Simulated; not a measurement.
# H-GeGe-H chair monolayer in a perpendicular field

What dipole does a perpendicular field induce in the H-GeGe-H chair monolayer, and does the gap follow? A positive field points along +c.

Method: plane-wave DFT, PBE-D3(BJ), built-in PAW, in the first sound run; inputs show where later runs differ.

**1. The starting structure**

The cell holds 4 atoms: 2 H and 2 Ge. Cell: a = 3.960 Å, b = 3.960 Å, c = 38.620 Å, α = 90.0°, β = 90.0°, γ = 120.0°. Vacuum lies along c.

Coordinates:

```cif
data_structure
_symmetry_space_group_name_H-M 'P 1'
_symmetry_Int_Tables_number 1
_cell_length_a 3.9600
_cell_length_b 3.9600
_cell_length_c 38.6200
_cell_angle_alpha 90.000
_cell_angle_beta 90.000
_cell_angle_gamma 120.000
_cell_volume 524.49
loop_
_atom_site_label
_atom_site_type_symbol
_atom_site_fract_x
_atom_site_fract_y
_atom_site_fract_z
_atom_site_occupancy
H1 H 0.66667 0.33333 0.45054 1
Ge2 Ge 0.66667 0.33333 0.48964 1
Ge3 Ge 0.33333 0.66667 0.51036 1
H4 H 0.33333 0.66667 0.54946 1
```

**2. Relaxation**

The starting cell is a guess, so the in-plane lattice and the atoms are relaxed first, with the slab cut off from its images along the normal.

Input file input.yaml:

```yaml
crystal:
  lattice:
    - [3.96, 0.0, 0.0]
    - [-1.98, 3.429460599, 0.0]
    - [0.0, 0.0, 38.6199999984]
  atoms:
    - { symbol: H, position: [0.6666666667, 0.3333333333, 0.4505437597] }
    - { symbol: Ge, position: [0.6666666667, 0.3333333333, 0.4896426722] }
    - { symbol: Ge, position: [0.3333333333, 0.6666666667, 0.5103573278] }
    - { symbol: H, position: [0.3333333333, 0.6666666667, 0.5494562403] }
  periodic: [true, true, false]
kpoints:
  mp_grid: { grid: [12, 12, 1] }
hamiltonian:
  xc: pbe
  dispersion: d3bj
scf:
  occupations: { method: fermi_dirac, width: 0.05 }
  convergence: { dr2_threshold: 1.0e-09 }
relax:
  f_tol: 0.004
  max_steps: 90
  cell: {}
output:
  write_potential: true
  write_density: true
  volumetric_format: npy
```

Started as:

```
dft run input.yaml --threads 2 --pin off --max-ram 3072MiB --backend cpu --events-out ev --progress --plain --runs-dir out
```

Numbers of over 12 decimals in the logs are rounded to 6 here.

Output:

```text
Warning: relax.cell: scf.convergence.dr2_threshold = 1e-9 eV is looser than the 2.09432417188e-10 eV advised for a relaxation that steers and ends on the stress (1e-10 eV for each atom of the cell: 4, times the square of relax.cell.stress_2d_tol = 0.05 N/m over 13.8 Å (the atoms' height at the walk's start and 5 Å past either face), 3.618e-2 GPa, over a crystal's default 0.05). What an SCF threshold leaves in a stress goes as its square root, and in the free energy as the threshold itself, and one threshold admits the most on a small cell: [figures from the program's tests cut] Set scf.convergence.dr2_threshold to 2.09432417188e-10 eV or tighter. [rest of the remark cut]
Engine: dft, x86_64-unknown-linux-gnu
Pseudopotentials: kind: paw
Pseudopotential: H, paw, valence charge 1, recommended cutoff 420 eV (normal), H.paw
Pseudopotential: Ge, paw, valence charge 14, recommended cutoff 420 eV (normal), Ge.paw
Functional definition: PBE
  parameter kappa = 0.804
  parameter beta = 0.066725
  exchange = pbe_x(kappa = kappa, mu = beta*pi^2/3)
  correlation = pbe_c(beta = beta)
Crystal: 4 atoms, lattice volume = 524.485 Å³
Basis set: ecut = 420 eV, 10365 PW (Γ), exchange–correlation on 54×54×540 points (8 copies of the dense FFT grid, shifted against one another)
Bands: 19, of which v1, the nominal top of the filled ones, is band 15 counted from 1 (14 counted from 0)
Symmetry: 12 space group operations
Space group: P-3m1 (ITA 164), of the structure as read, at distance tolerance 8.1e-5 Å
k-points: 19 of 144
Non-local potential: H, projectors of the file, l = 0: 2, l = 1: 1
Non-local potential: Ge, projectors of the file, l = 0: 2, l = 1: 2, l = 2: 3, l = 3: 1
PAW form: soft (Blöchl's): semilocal exchange-correlation on the pseudo side does not see the compensation charge
PAW one-centre angular grid: H, 110 points (default); XC on 64 Gauss nodes
PAW one-centre angular grid: Ge, 590 points (default); XC on 64 Gauss nodes
Initial density: superposition of atomic densities (neutral atoms: chi_scale 0, normalization atom), corrected by the library's trained network
Initial wavefunctions: pseudopotential atomic-orbital guess
Functional: x = pbe(κ = 0.804, μ = 0.219515), c = pbe(β = 0.066725)
SCF iter   1: F=—  HF=-8621.599802 eV  |F-HF|=—  |Δ(HF+E_count)|=         —  Δρ=5.60e-4  dr2=5.32e-3  ethr=1.77e-3  ⟨swp⟩=8.9  Hψ=2233  notcnv=0
preconditioner: auto → Resta (q_TF=auto, 1.694 Å⁻¹)  ε∞=1.3  [insulator: Δε(μ)=1.456 eV  Ē_g=9.332 eV  σ=0.050 eV  W_gap=1.00  n_scr=20 (ndim 8)  ℏωp=5.1 eV  f_vac=0.846  D(μ)=0.00/eV (n_scr^D=0)  ε∞_Penn≈1.3  vacuum switching on, ρ_ref=6.3e-3 e/Å³]
SCF iter   2: F=—  HF=-8621.597257 eV  |F-HF|=—  |Δ(HF+E_count)|=   2.55e-3  Δρ=3.40e-4  dr2=1.00e-3  ethr=1.77e-5  ⟨swp⟩=2.8  Hψ=916  notcnv=0
SCF iter   3: F=—  HF=-8621.597789 eV  |F-HF|=—  |Δ(HF+E_count)|=   5.33e-4  Δρ=1.05e-4  dr2=1.66e-4  ethr=3.35e-6  ⟨swp⟩=2.1  Hψ=697  notcnv=0
SCF iter   4: F=—  HF=-8621.598199 eV  |F-HF|=—  |Δ(HF+E_count)|=   4.10e-4  Δρ=4.03e-5  dr2=9.34e-6  ethr=5.52e-7  ⟨swp⟩=3.4  Hψ=755  notcnv=0
SCF iter   5: F=—  HF=-8621.598155 eV  |F-HF|=—  |Δ(HF+E_count)|=   4.44e-5  Δρ=7.14e-6  dr2=1.32e-7  ethr=3.11e-8  ⟨swp⟩=2.1  Hψ=691  notcnv=0
SCF iter   6: F=—  HF=-8621.598160 eV  |F-HF|=—  |Δ(HF+E_count)|=   5.38e-6  Δρ=1.66e-6  dr2=1.35e-8  ethr=4.39e-10  ⟨swp⟩=3.0  Hψ=762  notcnv=0
SCF iter   7: F=-8621.598160 eV  HF=-8621.598160 eV  |F-HF|=8.62e-9  |Δ(HF+E_count)|=   1.05e-7  Δρ=2.56e-7  dr2=2.89e-10  ethr=3.33e-12  ⟨swp⟩=9.6  Hψ=2873  notcnv=0
SCF 1 converged in 7 iterations: F = -8621.598160 eV  dr2 = 2.89e-10
  greatest PAW one-centre occupation: 0.998 electrons in one spin orbital (limit 2), on the Ge atom at site 2 (counted from 0), in its partial waves of l = 2
relax step   1: F+E_penalty+E_count = -8621.59816026 eV  Δ(F+E_penalty+E_count) = +0.000e0 eV  max|allowed force component| = 7.320e-1 eV/Å  Δτ_max = 0.0000 Å  P = +1.108 N/m  Ω = 524.485 Å³  fix = [c, alpha, beta]  reactions: c +0.000 N/m  (7 SCF iters, accepted)
Crystal: 4 atoms, lattice volume = 536.870 Å³
Basis set: ecut = 420 eV, 10569 PW (Γ), exchange–correlation on 54×54×540 points (8 copies of the dense FFT grid, shifted against one another)
Initial density: handed on by an earlier stage of this run
Initial wavefunctions: those handed on with the density
iter 1 solved again at ethr=2.24e-5 eV; its pass at ethr=3.10e-3 eV (dr2=6.72e-3 eV) is discarded
SCF iter   1: F=—  HF=-8621.637714 eV  |F-HF|=—  |Δ(HF+E_count)|=         —  Δρ=1.15e-3  dr2=6.75e-3  ethr=2.24e-5  ⟨swp⟩=2.1  Hψ=2332  notcnv=0
preconditioner: auto → Resta (q_TF=auto, 1.687 Å⁻¹)  ε∞=1.3  [insulator: Δε(μ)=1.232 eV  Ē_g=9.213 eV  σ=0.050 eV  W_gap=1.00  n_scr=20 (ndim 8)  ℏωp=5.1 eV  f_vac=0.850  D(μ)=0.00/eV (n_scr^D=0)  ε∞_Penn≈1.3  vacuum switching on, ρ_ref=6.2e-3 e/Å³]
SCF iter   2: F=—  HF=-8621.635918 eV  |F-HF|=—  |Δ(HF+E_count)|=   1.80e-3  Δρ=6.11e-4  dr2=1.16e-3  ethr=2.24e-5  ⟨swp⟩=2.1  Hψ=497  notcnv=0
SCF iter   3: F=—  HF=-8621.635681 eV  |F-HF|=—  |Δ(HF+E_count)|=   2.37e-4  Δρ=1.01e-4  dr2=8.56e-5  ethr=3.86e-6  ⟨swp⟩=3.0  Hψ=718  notcnv=0
SCF iter   4: F=—  HF=-8621.635557 eV  |F-HF|=—  |Δ(HF+E_count)|=   1.24e-4  Δρ=2.38e-5  dr2=1.84e-6  ethr=2.85e-7  ⟨swp⟩=2.4  Hψ=660  notcnv=0
SCF iter   5: F=—  HF=-8621.635559 eV  |F-HF|=—  |Δ(HF+E_count)|=   2.01e-6  Δρ=8.59e-6  dr2=2.07e-7  ethr=6.13e-9  ⟨swp⟩=2.5  Hψ=667  notcnv=0
SCF iter   6: F=—  HF=-8621.635560 eV  |F-HF|=—  |Δ(HF+E_count)|=   6.91e-7  Δρ=1.17e-6  dr2=6.39e-9  ethr=6.91e-10  ⟨swp⟩=2.2  Hψ=655  notcnv=0
SCF iter   7: F=-8621.635560 eV  HF=-8621.635560 eV  |F-HF|=2.81e-9  |Δ(HF+E_count)|=   1.14e-8  Δρ=1.56e-7  dr2=2.43e-10  ethr=3.33e-12  ⟨swp⟩=10.5  Hψ=2497  notcnv=0
SCF 2 converged in 7 iterations: F = -8621.635560 eV  dr2 = 2.43e-10
relax step   2: F+E_penalty+E_count = -8621.63555978 eV  Δ(F+E_penalty+E_count) = -3.740e-2 eV  max|allowed force component| = 1.915e-1 eV/Å  Δτ_max = 0.0321 Å  P = +0.679 N/m  Ω = 536.870 Å³  energy of the carried Pulay correction = -8.024e-4 eV  fix = [c, alpha, beta]  reactions: c +0.000 N/m  (7 SCF iters, accepted)
Crystal: 4 atoms, lattice volume = 546.855 Å³
Basis set: ecut = 420 eV, 10713 PW (Γ), exchange–correlation on 54×54×540 points (8 copies of the dense FFT grid, shifted against one another)
iter 1 solved again at ethr=2.12e-5 eV; its pass at ethr=3.10e-3 eV (dr2=6.36e-3 eV) is discarded
SCF iter   1: F=—  HF=-8621.643154 eV  |F-HF|=—  |Δ(HF+E_count)|=         —  Δρ=1.13e-3  dr2=6.27e-3  ethr=2.12e-5  ⟨swp⟩=1.8  Hψ=2300  notcnv=0
preconditioner: auto → Resta (q_TF=auto, 1.682 Å⁻¹)  ε∞=1.3  [insulator: Δε(μ)=1.102 eV  Ē_g=9.081 eV  σ=0.050 eV  W_gap=1.00  n_scr=20 (ndim 8)  ℏωp=5.0 eV  f_vac=0.848  D(μ)=0.00/eV (n_scr^D=0)  ε∞_Penn≈1.3  vacuum switching on, ρ_ref=6.0e-3 e/Å³]
SCF iter   2: F=—  HF=-8621.641603 eV  |F-HF|=—  |Δ(HF+E_count)|=   1.55e-3  Δρ=4.59e-4  dr2=7.59e-4  ethr=2.09e-5  ⟨swp⟩=2.4  Hψ=465  notcnv=0
SCF iter   3: F=—  HF=-8621.641522 eV  |F-HF|=—  |Δ(HF+E_count)|=   8.11e-5  Δρ=1.08e-4  dr2=3.88e-5  ethr=2.53e-6  ⟨swp⟩=3.3  Hψ=732  notcnv=0
SCF iter   4: F=—  HF=-8621.641426 eV  |F-HF|=—  |Δ(HF+E_count)|=   9.63e-5  Δρ=3.00e-5  dr2=2.61e-6  ethr=1.29e-7  ⟨swp⟩=2.2  Hψ=669  notcnv=0
SCF iter   5: F=—  HF=-8621.641430 eV  |F-HF|=—  |Δ(HF+E_count)|=   3.55e-6  Δρ=4.91e-6  dr2=1.21e-7  ethr=8.71e-9  ⟨swp⟩=2.4  Hψ=681  notcnv=0
SCF iter   6: F=—  HF=-8621.641430 eV  |F-HF|=—  |Δ(HF+E_count)|=   1.36e-7  Δρ=1.33e-6  dr2=8.71e-9  ethr=4.02e-10  ⟨swp⟩=2.2  Hψ=659  notcnv=0
SCF iter   7: F=-8621.641430 eV  HF=-8621.641430 eV  |F-HF|=8.49e-9  |Δ(HF+E_count)|=   7.59e-8  Δρ=1.72e-7  dr2=1.70e-10  ethr=3.33e-12  ⟨swp⟩=10.0  Hψ=2311  notcnv=0
SCF 3 converged in 7 iterations: F = -8621.641430 eV  dr2 = 1.70e-10
relax step   3: F+E_penalty+E_count = -8621.64142980 eV  Δ(F+E_penalty+E_count) = -5.870e-3 eV  max|allowed force component| = 7.953e-2 eV/Å  Δτ_max = 0.0302 Å  P = -0.123 N/m  Ω = 546.855 Å³  energy of the carried Pulay correction = -1.436e-3 eV  fix = [c, alpha, beta]  reactions: c -0.000 N/m  (7 SCF iters, accepted)
[...]
relax step   4: F+E_penalty+E_count = -8621.64309324 eV  Δ(F+E_penalty+E_count) = -1.663e-3 eV  max|allowed force component| = 9.263e-3 eV/Å  Δτ_max = 0.0137 Å  P = +0.000 N/m  Ω = 546.590 Å³  energy of the carried Pulay correction = -1.419e-3 eV  fix = [c, alpha, beta]  reactions: c +0.000 N/m  (7 SCF iters, accepted)
[...]
relax step   5: F+E_penalty+E_count = -8621.64310238 eV  Δ(F+E_penalty+E_count) = -9.147e-6 eV  max|allowed force component| = 1.714e-3 eV/Å  Δτ_max = 0.0004 Å  P = +0.003 N/m  Ω = 546.519 Å³  energy of the carried Pulay correction = -1.415e-3 eV  fix = [c, alpha, beta]  reactions: c +0.000 N/m  (4 SCF iters, accepted)
Basis set: ecut = 420 eV, 10713 PW (Γ), exchange–correlation on 60×60×540 points (8 copies of the dense FFT grid, shifted against one another)
Initial wavefunctions: pseudopotential atomic-orbital guess (no wavefunctions were taken with the density)
iter 1 solved again at ethr=6.12e-7 eV; its pass at ethr=3.10e-3 eV (dr2=1.84e-4 eV) is discarded
SCF iter   1: F=—  HF=-8621.613460 eV  |F-HF|=—  |Δ(HF+E_count)|=         —  Δρ=3.88e-4  dr2=3.58e-5  ethr=6.12e-7  ⟨swp⟩=4.2  Hψ=3467  notcnv=0
preconditioner: auto → Resta (q_TF=auto, 1.682 Å⁻¹)  ε∞=1.3  [insulator: Δε(μ)=1.104 eV  Ē_g=9.103 eV  σ=0.050 eV  W_gap=1.00  n_scr=20 (ndim 8)  ℏωp=5.0 eV  f_vac=0.847  D(μ)=0.00/eV (n_scr^D=0)  ε∞_Penn≈1.3  vacuum switching on, ρ_ref=6.0e-3 e/Å³]
SCF iter   2: F=—  HF=-8621.632731 eV  |F-HF|=—  |Δ(HF+E_count)|=   1.93e-2  Δρ=1.94e-4  dr2=6.99e-6  ethr=1.19e-7  ⟨swp⟩=2.8  Hψ=571  notcnv=0
SCF iter   3: F=—  HF=-8621.640758 eV  |F-HF|=—  |Δ(HF+E_count)|=   8.03e-3  Δρ=9.28e-5  dr2=2.95e-6  ethr=2.33e-8  ⟨swp⟩=3.0  Hψ=580  notcnv=0
SCF iter   4: F=—  HF=-8621.644502 eV  |F-HF|=—  |Δ(HF+E_count)|=   3.74e-3  Δρ=1.17e-5  dr2=2.15e-7  ethr=9.85e-9  ⟨swp⟩=3.2  Hψ=587  notcnv=0
SCF iter   5: F=—  HF=-8621.644637 eV  |F-HF|=—  |Δ(HF+E_count)|=   1.35e-4  Δρ=1.58e-6  dr2=8.17e-9  ethr=7.17e-10  ⟨swp⟩=3.1  Hψ=744  notcnv=0
SCF iter   6: F=-8621.644643 eV  HF=-8621.644643 eV  |F-HF|=2.38e-7  |Δ(HF+E_count)|=   5.32e-6  Δρ=3.47e-7  dr2=4.60e-10  ethr=3.33e-12  ⟨swp⟩=20.0  Hψ=3265  notcnv=0
SCF 6 converged in 6 iterations: F = -8621.644643 eV  dr2 = 4.60e-10
relax step   6: F+E_penalty+E_count = -8621.64464274 eV  Δ(F+E_penalty+E_count) = -1.540e-3 eV  max|allowed force component| = 2.177e-3 eV/Å  Δτ_max = 0.0000 Å  P = +0.012 N/m  Ω = 546.519 Å³  fix = [c, alpha, beta]  reactions: c +0.000 N/m  stress off target by 1.23e-2 N/m on what of the cell is left free  SCF on the basis re-selected at this cell (its energy is not comparable with the rows above)  (6 SCF iters)
basis re-selected at this cell: Δ(F+E_penalty+E_count) = -1.540e-3 eV, ΔP = +0.010 N/m vs the last step (what re-selecting the basis moved, of the pressure what is left beyond the Pulay correction that the steps carried, after the strain that the cell walked since its last selection, with what the two solves' SCF thresholds leave and, on support functions, any second-order correction that the steps lacked; it is no measure of the basis error at this ecutwfc). The dense FFT grid was sized anew with the basis: this SCF ran on 30×30×270 points, the steps before it on 27×27×270, so part of this shift can come from that change (see relax.cell in the input reference). [rest of the remark cut]
WARN: The output density's exchange-correlation potential varies sharply where the density is thin. Do not read a vacuum level from v_tot or v_xc, or from such a field of the output density. On a cell that repeats whose density bears no net charge and no dipole along the vacuum's axis use v_es (v_loc + v_h of the components); under efield.dipole_correction with no amplitude use v_es + v_field, which holds any externa [...]
SCF converged after 6 iterations
Free energy (F): -8621.644643 eV
Harris-Foulkes:  -8621.644643 eV  (|F-HF|=2.38e-7)
Internal energy: -8621.644642 eV  (E = F + TS)
E sigma→0 (E₀):  -8621.644643 eV
Entropy (-TS):   -0.000000 eV (-0.000 meV/atom)
Fermi energy:    -4.317316 eV
--- Per-component energies (eV) ---
  E_band       = -673.084037
  E_kinetic    = 248.390252
  E_local      = -55639.810562  (includes V_loc(G=0)·N_el)
  E_nonlocal   = 841.717369
  E_hartree    = 27328.822939
  E_xc         = -167.915809
  E_vxc        = -150.790994  (∫ρ·V_xc dr)
  E_paw        = -4042.456186  (= ΣΔE_a)
  E_vpaw       = -630.235251  (= ΣTr[D̂ρ^β])
  E_aug_tail   = -0.002005  (compensation charges beyond the density's cutoff)
  E_ewald      = 22809.945769
  E_disp       = -0.336408  (pairwise vdW)
  E_smearing   = -0.000000  (= −TS)
  E_closure    = 0.000000  (closes the sum)
  Σ components = -8621.644643   (vs F -8621.644643, Δ=0.00e0)
--- Forces (eV/Å), atoms counted from 1 ---
  atom   1  H     -0.00000000     0.00000000     0.00183525
  atom   2  Ge    -0.00000000    -0.00000000    -0.00217671
  atom   3  Ge     0.00000000     0.00000000     0.00217671
  atom   4  H      0.00000000    -0.00000000    -0.00183525
  max |Σ_I F_I| component: 1.85e-17 eV/Å
--- 2D stress c σ (N/m, compression-positive) ---
        0.012323       0.000000       0.000000
       -0.000000       0.012323       0.000000
        0.000000       0.000000       0.000000
  P = ½ c Tr σ = 0.0123 N/m
--- Band table (eV; the first three rows and the last of 19) ---
  k-point 0: bands = [... 11 lower, -11.1336, -7.3954, -4.8938, -4.8938, -3.7816, -1.1172, -0.7431, -0.7431]
  k-point 1: bands = [... 11 lower, -11.1376, -7.3995, -5.7719, -5.0516, -2.9792, -1.0487, -0.9470, -0.4717]
  k-point 2: bands = [... 11 lower, -11.1789, -7.4252, -6.9063, -5.4137, -2.4462, -0.8797, -0.7391, 0.0840]
  k-point 18: bands = [... 11 lower, -13.3192, -8.1511, -7.9586, -7.9586, -0.5701, -0.3394, -0.3394, 1.9588]
  the weakly bound empty levels are not read free of the cell's end (no_gap_told)
--- Relaxed structure (5 steps of the walk, 5 accepted, 1 SCFs on fresh bases) ---
  F+E_penalty+E_count = -8621.64464274 eV   max|allowed force component| = 2.177e-3 eV/Å   (the final SCF, on the basis selected at the relaxed cell)
  cell:  # Å, volume = 546.5194 Å³
    - [4.042326, 0.0, 0]
    - [-2.021163, 3.500757, 0]
    - [0, 0, 38.6199999984]
  atoms:
    - { symbol: H, position: [0.666667, 0.333333, 0.450249] }
    - { symbol: Ge, position: [0.666667, 0.333333, 0.490392] }
    - { symbol: Ge, position: [0.333333, 0.666667, 0.509608] }
    - { symbol: H, position: [0.333333, 0.666667, 0.549751] }
```

It took 25 s on 2 threads of AMD EPYC 7B13 (Zen 3), shared host; peak memory 0.8 GiB; 48 s of CPU time.

The steps of the relaxation:

```csv
step,energy less that of the first step (eV),largest force component (eV/Å),volume (Å³)
1,0.0000,0.7320,524.49
2,-0.0374,0.1915,536.87
3,-0.0433,0.0795,546.85
4,-0.0449,0.0093,546.59
5,-0.0449,0.0017,546.52
6*,-0.0465,0.0022,546.52
```

Relaxation steps marked * repeat the geometry before them on a plane-wave basis chosen anew for their cell, so energy and pressure can jump there.

The run keeps the 12 symmetry operations that it works with, so distortions that break them were not tested.

```csv
cell as run,before,after,change
a (Å),3.960,4.042,+2.1 %
b (Å),3.960,4.042,+2.1 %
```

The atoms that moved most (Å, along periodic axes as changes of fractional coordinates times the final cell, across vacuum about the mean position):

```csv
atom,dx,dy,dz,length
Ge3,0.000,0.000,-0.029,0.029
Ge2,0.000,0.000,0.029,0.029
H4,0.000,0.000,0.011,0.011
H1,0.000,0.000,-0.011,0.011
```

The relaxed structure:

```xyz
4
Lattice="4.0423 0.0000 0.0000 -2.0212 3.5008 0.0000 0.0000 0.0000 38.6200" Properties=species:S:1:pos:R:3
H     2.0212    1.1669   17.3886
Ge    2.0212    1.1669   18.9389
Ge    0.0000    2.3338   19.6811
H     0.0000    2.3338   21.2314
```

The lattice constant a goes from 3.960 to 4.042 Å.

(Part 1 of 4 ends here.)

[Logs are printed without paths, hosts, clocks, repeated set-up lines and the standing remarks that a program may print on its own settings, such as how far it seeks lower states.]

[Hosts, paths, dates, database ids (printed as entryN), source tags and the programs' standing remarks are cut or masked in the printed files.]

[Maps of the electrostatic potential energy from the program leave out the sawtooth potential of an applied field or a dipole correction, so their vacuum need not be flat; planar profiles and work functions include it.]
